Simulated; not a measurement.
### Simulated STM of V(100)-c(2x2)-Se, hollow site

The cell holds 11 atoms: 10 V and 1 Se. Its edges and angles: a = 4.271 Å, b = 4.271 Å, c = 24.826 Å, α = 90.0°, β = 90.0°, γ = 90.0°. Vacuum lies along c.

```yaml
method: plane-wave DFT, PBE-D3(BJ), built-in PAW; Tersoff-Hamann images (and 1 further level or step)
program: unnamed code
settings_of_one_run: cutoff 420 eV, 14×14×1 k-mesh, Fermi-Dirac occupations, smearing width 0.05 eV, surface V(100)-c(2x2)-Se, hollow site, biases (-0.1, -0.5, -1, 0.1, 0.5, 1) V, heights (3, 4.5) Å
cost: 4 runs, 4.3 min in all on 4 threads of Arm Neoverse V1, shared host (the runs of this entry)
notes: This run has no spin polarisation, although V can carry a moment. The program’s warnings: xc potential rough in thin density. Windows of 0.1 eV or less hold few states of the mesh, so their images are sensitive to sampling. The in-plane cell was held at the value typed in, not relaxed. The main runs have no spin polarisation; a magnetic state could lie lower and would change these results. Spin-orbit coupling is left out.
work_function: 4.23 eV
filled_states_sample_bias_minus_0p1_v_setpoint_the_mean_density_at_3_a: corrugation 0.76 Å, highest over Se
filled_states_sample_bias_minus_0p1_v_setpoint_the_mean_density_at_4p5_a: corrugation 0.68 Å, highest over Se
filled_states_sample_bias_minus_0p5_v_setpoint_the_mean_density_at_3_a: corrugation 0.71 Å, highest over Se
filled_states_sample_bias_minus_0p5_v_setpoint_the_mean_density_at_4p5_a: corrugation 0.46 Å, highest over Se
filled_states_sample_bias_minus_1_v_setpoint_the_mean_density_at_3_a: corrugation 0.64 Å, highest over Se
filled_states_sample_bias_minus_1_v_setpoint_the_mean_density_at_4p5_a: corrugation 0.45 Å, highest over Se
empty_states_sample_bias_plus_0p1_v_setpoint_the_mean_density_at_3_a: corrugation 0.66 Å, highest 0.8 Å off the nearest upper atom (V)
empty_states_sample_bias_plus_0p1_v_setpoint_the_mean_density_at_4p5_a: corrugation 0.37 Å, highest over V
empty_states_sample_bias_plus_0p5_v_setpoint_the_mean_density_at_3_a: corrugation 0.82 Å, highest over Se
empty_states_sample_bias_plus_0p5_v_setpoint_the_mean_density_at_4p5_a: corrugation 0.53 Å, highest over Se
empty_states_sample_bias_plus_1_v_setpoint_the_mean_density_at_3_a: corrugation 1.3 Å, highest over Se
empty_states_sample_bias_plus_1_v_setpoint_the_mean_density_at_4p5_a: corrugation 0.67 Å, highest over Se
```

The bright spots lie over Se in the filled states and over a point to the side of V or, by bias and height, over V or, by bias and height, over Se in the empty states, with corrugations from 0.37 to 1.3 Å. Between 3 and 5 Å the density falls as exp(−2κz) with κ from 1.12 to 1.35 Å⁻¹, so the current drops by a factor of 9.3 to 15 per ångström.

## Simulated STM of Cu(100)-(2x1) missing row

The cell holds 7 atoms: 7 Cu. Cell: a = 5.105 Å, b = 2.553 Å, c = 22.415 Å, α = 90.0°, β = 90.0°, γ = 90.0°. Vacuum lies along c.

```xyz
7
Lattice="5.1053 0.0000 0.0000 0.0000 2.5527 0.0000 0.0000 0.0000 22.4150" Properties=species:S:1:pos:R:3
Cu    1.2763    1.2763    8.5000
Cu    3.8290    1.2763    8.5000
Cu    0.0000    0.0000   10.3050
Cu    2.5527    0.0000   10.3050
Cu    1.3256    1.2763   11.9909
Cu    3.7797    1.2763   11.9909
Cu    0.0000    0.0000   13.4896
```

```yaml
method: plane-wave DFT, LDA, built-in PAW; Tersoff-Hamann images (and 1 further level or step)
program: unnamed code
settings_of_one_run: cutoff 420 eV, 12×24×1 k-mesh, Fermi-Dirac occupations, smearing width 0.05 eV, surface Cu(100)-(2x1) missing row, biases (-0.1, -0.5, -1, 0.1, 0.5, 1) V, heights (3, 4.5) Å
cost: 4 runs, 4.9 min in all on 4 threads of Arm Neoverse V1, shared host (the runs of this entry)
notes: The program’s warnings: xc potential rough in thin density. Windows of 0.1 eV or less hold few states of the mesh, so their images are sensitive to sampling. The in-plane cell was held at the value typed in, not relaxed.
work_function: 4.66 eV
filled_states_sample_bias_minus_0p1_v_setpoint_the_mean_density_at_3_a: corrugation 0.58 Å, highest over Cu
filled_states_sample_bias_minus_0p1_v_setpoint_the_mean_density_at_4p5_a: corrugation 0.35 Å, highest over Cu
filled_states_sample_bias_minus_0p5_v_setpoint_the_mean_density_at_3_a: corrugation 0.68 Å, highest over Cu
filled_states_sample_bias_minus_0p5_v_setpoint_the_mean_density_at_4p5_a: corrugation 0.39 Å, highest over Cu
filled_states_sample_bias_minus_1_v_setpoint_the_mean_density_at_3_a: corrugation 0.73 Å, highest over Cu
filled_states_sample_bias_minus_1_v_setpoint_the_mean_density_at_4p5_a: corrugation 0.42 Å, highest over Cu
empty_states_sample_bias_plus_0p1_v_setpoint_the_mean_density_at_3_a: corrugation 0.83 Å, highest over Cu
empty_states_sample_bias_plus_0p1_v_setpoint_the_mean_density_at_4p5_a: corrugation 0.58 Å, highest over Cu
empty_states_sample_bias_plus_0p5_v_setpoint_the_mean_density_at_3_a: corrugation 0.69 Å, highest over Cu
empty_states_sample_bias_plus_0p5_v_setpoint_the_mean_density_at_4p5_a: corrugation 0.35 Å, highest 0.7 Å off the nearest upper atom (Cu)
empty_states_sample_bias_plus_1_v_setpoint_the_mean_density_at_3_a: corrugation 0.77 Å, highest over Cu
empty_states_sample_bias_plus_1_v_setpoint_the_mean_density_at_4p5_a: corrugation 0.38 Å, highest 0.8 Å off the nearest upper atom (Cu)
```

The bright spots lie over Cu in the filled states and over Cu or, by bias and height, over a point to the side of Cu in the empty states, with corrugations from 0.35 to 0.83 Å. Between 3 and 5 Å the density falls as exp(−2κz) with κ from 1.08 to 1.27 Å⁻¹, so the current drops by a factor of 8.7 to 13 per ångström.

[Logs are printed without paths, hosts, clocks, repeated set-up lines and the standing remarks that a program may print on its own settings, such as how far it seeks lower states.]

[Hosts, paths, dates, database ids (printed as entryN), source tags and the programs' standing remarks are cut or masked in the printed files.]
